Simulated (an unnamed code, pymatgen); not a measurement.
# Powder patterns of TlS3Br with pymatgen

Aim: the powder lines of TlS3Br, from the structure by a short script. The structure is made up (other elements in a known structure type) and was relaxed with DFT (PBEsol) in that symmetry; it need not be stable.

Library: pymatgen 2026.9.24; kinematic powder neutron diffraction, constant wavelength, bound coherent scattering lengths of natural elements, Lorentz factor 1/(sin² θ cos θ), nuclear scattering alone.

## Run 1: neutrons of λ = 1.494 Å

Contents of sample.cif:

```cif
data_sample
_cell_length_a 4.82228
_cell_length_b 9.92407
_cell_length_c 5.45386
_cell_angle_alpha 90.0000
_cell_angle_beta 90.0000
_cell_angle_gamma 90.0000
_space_group_name_H-M_alt 'Cmmm'
_space_group_IT_number 65
loop_
_space_group_symop_operation_xyz
  'x,y,z'
  '-x,-y,-z'
  '-x,-y,z'
  'x,y,-z'
  'x,-y,-z'
  '-x,y,z'
  '-x,y,-z'
  'x,-y,z'
  'x+1/2,y+1/2,z'
  '-x+1/2,-y+1/2,-z'
  '-x+1/2,-y+1/2,z'
  'x+1/2,y+1/2,-z'
  'x+1/2,-y+1/2,-z'
  '-x+1/2,y+1/2,z'
  '-x+1/2,y+1/2,-z'
  'x+1/2,-y+1/2,z'
loop_
_atom_site_label
_atom_site_type_symbol
_atom_site_fract_x
_atom_site_fract_y
_atom_site_fract_z
_atom_site_occupancy
  Tl1 Tl 0.000000 0.000000 0.000000 1
  Br1 Br 0.500000 0.000000 0.500000 1
  S1 S 0.250000 0.750000 0.000000 1
  S2 S 0.000000 0.000000 0.500000 1
```

Contents of run.py:

```python
from pymatgen.analysis.diffraction.neutron import NDCalculator
from pymatgen.core import Structure

s = Structure.from_file("sample.cif")
print(s.composition.formula, "|", len(s), "sites | density %.3f g/cm^3" % s.density)
calc = NDCalculator(wavelength=1.494)
pat = calc.get_pattern(s, two_theta_range=(0, 65))
rows = sorted(zip(pat.y, pat.x, pat.d_hkls, pat.hkls), key=lambda r: -r[0])[:25]
print("the strongest lines\n     I   2theta       d  hkl")
for i, tt, d, hkls in rows:
    print("%6.1f %8.3f %7.4f  " % (i, tt, d) + " ".join("(" + " ".join(map(str, h["hkl"])) + ")x%d" % h["multiplicity"] for h in hkls))
```

```console
$ python run.py
```

```text
Tl2 S6 Br2 | 10 sites | density 4.841 g/cm^3
the strongest lines
     I   2theta       d  hkl
 100.0   25.424  3.3947  (1 1 1)x8
  97.5   52.220  1.6973  (2 2 2)x8
  76.1   40.297  2.1687  (2 2 0)x4
  58.8   31.797  2.7269  (0 0 2)x2
  56.0   48.040  1.8351  (0 4 2)x4
  52.9   35.659  2.4397  (1 3 1)x8
  52.7   17.317  4.9620  (0 2 0)x2
  49.1   35.046  2.4810  (0 4 0)x2
  28.4   50.861  1.7396  (1 5 1)x8
  26.6   52.915  1.6766  (1 1 3)x8
  25.4   36.429  2.3898  (0 2 2)x4
  22.5   58.720  1.5236  (3 1 1)x8
  22.3   59.180  1.5128  (1 3 3)x8
  21.0   61.533  1.4603  (2 4 2)x8
  19.6   64.623  1.3975  (3 3 1)x8
  15.5   23.487  3.6703  (0 2 1)x4
  15.2   48.856  1.8063  (2 0 2)x4
  14.0   51.191  1.7291  (2 4 0)x4
  12.9   36.096  2.4111  (2 0 0)x2
  11.6   19.834  4.3373  (1 1 0)x4
  10.0   63.770  1.4142  (0 6 2)x4
   9.1   15.745  5.4539  (0 0 1)x2
   6.9   37.759  2.3086  (1 1 2)x8
   6.9   53.899  1.6483  (2 4 1)x8
   6.5   53.697  1.6540  (0 6 0)x2
```

Run time: 1.5 s on 4 threads of Arm Neoverse V1, with other jobs on the host, peak memory 0.16 GiB.

25 lines are printed; the strongest is 111 at 25.42° (d = 3.395 Å).

**Reading.** The cell of run 1 is orthorhombic, Cmmm. All indices obey h+k=2n, so the lattice is C-centred (C). The space group sets no further condition on zones or rows. Absences alone leave C222, Cmm2, C2mm, Cm2m and Cmmm; intensities must choose among them.

[Logs are printed without paths, hosts, clocks, repeated set-up lines and the standing remarks that a program may print on its own settings, such as how far it seeks lower states.]

[A formula made up here can match a known compound.]
